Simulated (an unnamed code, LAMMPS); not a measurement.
## Finding the fault: aqueous N(CH3)4+ and triflate, 1.2 mol of salt per kg of water at 280 K (163 atoms)

Program: the unnamed code. The cell: 5 C, 1 N, 104 H, 49 O, 1 S and 3 F.

File input.yaml:

```yaml
crystal:
  lattice:
    - [11.81896, 0.0, 0.0]
    - [0.0, 11.81896, 0.0]
    - [0.0, 0.0, 11.81896]
  atoms:
    - { symbol: C, position: [0.43048, 0.51408, 0.42836] }
    - { symbol: "N", position: [0.43018, 0.59309, 0.53199] }
    - { symbol: C, position: [0.32121, 0.66634, 0.53039] }
    - { symbol: C, position: [0.42422, 0.52523, 0.63509] }
    - { symbol: C, position: [0.52633, 0.67301, 0.52673] }
    - { symbol: H, position: [0.42946, 0.56256, 0.35178] }
    - { symbol: H, position: [0.51095, 0.47242, 0.4295] }
    - { symbol: H, position: [0.35758, 0.45665, 0.42866] }
    - { symbol: H, position: [0.31822, 0.73327, 0.46426] }
    - { symbol: H, position: [0.31613, 0.70618, 0.61045] }
    - { symbol: H, position: [0.24488, 0.61788, 0.52565] }
    - { symbol: H, position: [0.4218, 0.58237, 0.71182] }
    - { symbol: H, position: [0.34198, 0.48225, 0.62593] }
    - { symbol: H, position: [0.48875, 0.46343, 0.63601] }
    - { symbol: H, position: [0.60249, 0.62929, 0.53512] }
    - { symbol: H, position: [0.52082, 0.71523, 0.60932] }
    - { symbol: H, position: [0.51254, 0.72446, 0.45488] }
    - { symbol: O, position: [0.34395, 0.69764, 0.02593] }
    [... 139 atom lines left out ...]
    - { symbol: O, position: [0.01224, 0.07986, 0.35801] }
    - { symbol: H, position: [0.08109, 0.03529, 0.37877] }
    - { symbol: H, position: [0.97015, 0.03975, 0.29654] }
    - { symbol: O, position: [0.70226, 0.35496, 0.71255] }
    - { symbol: H, position: [0.65718, 0.29547, 0.7524] }
    - { symbol: H, position: [0.67718, 0.43147, 0.73853] }
kpoints:
  mp_grid: { grid: [1, 1, 1] }
hamiltonian:
  xc: pbe
  dispersion: d4
scf:
  occupations: { method: fixed }
  eigensolver:
    kind:
      support_functions: { accuracy: low, density_matrix: { truncated: {} } }
  max_iter: 75
output:
  forces: true
  eigenvalues: true
  populations: true
```

The run is started by

```sh
$ dft run input.yaml --threads 4 --pin off --max-ram 8192MiB --backend cpu --events-out ev --progress --plain --runs-dir out
```

What it wrote:

```text
Error: 2 input errors — fix all and re-run
  1. scf.eigensolver.kind.support_functions.density_matrix.truncated with output.eigenvalues: true / output.band_residual_tolerance — output.eigenvalues: true solves for levels over bands that are not computed with a truncated density matrix; leave output.eigenvalues out, or use density_matrix: full
  2. scf.eigensolver.kind.support_functions.density_matrix.truncated with output.populations / output.dos.projected / output.hubbard — populations and occupation matrices are of bands that are not computed with a truncated density matrix; use density_matrix: full
```

Wall time 0.03 s (4 threads of Arm Neoverse V1, shared host); peak memory 0.032 GiB.

What is at fault here, and what would mend it?

Levels asked of a truncated density matrix: support_functions.accuracy = "low" and support_functions.density_matrix.truncated = {}.

The fix is to ask for no levels or populations, or keep the full density matrix.

The program refused it before any cycle.

[Logs are printed without paths, hosts, clocks, repeated set-up lines and the standing remarks that a program may print on its own settings, such as how far it seeks lower states.]

[Hosts, paths, dates, database ids (printed as entryN), source tags and the programs' standing remarks are cut or masked in the printed files.]
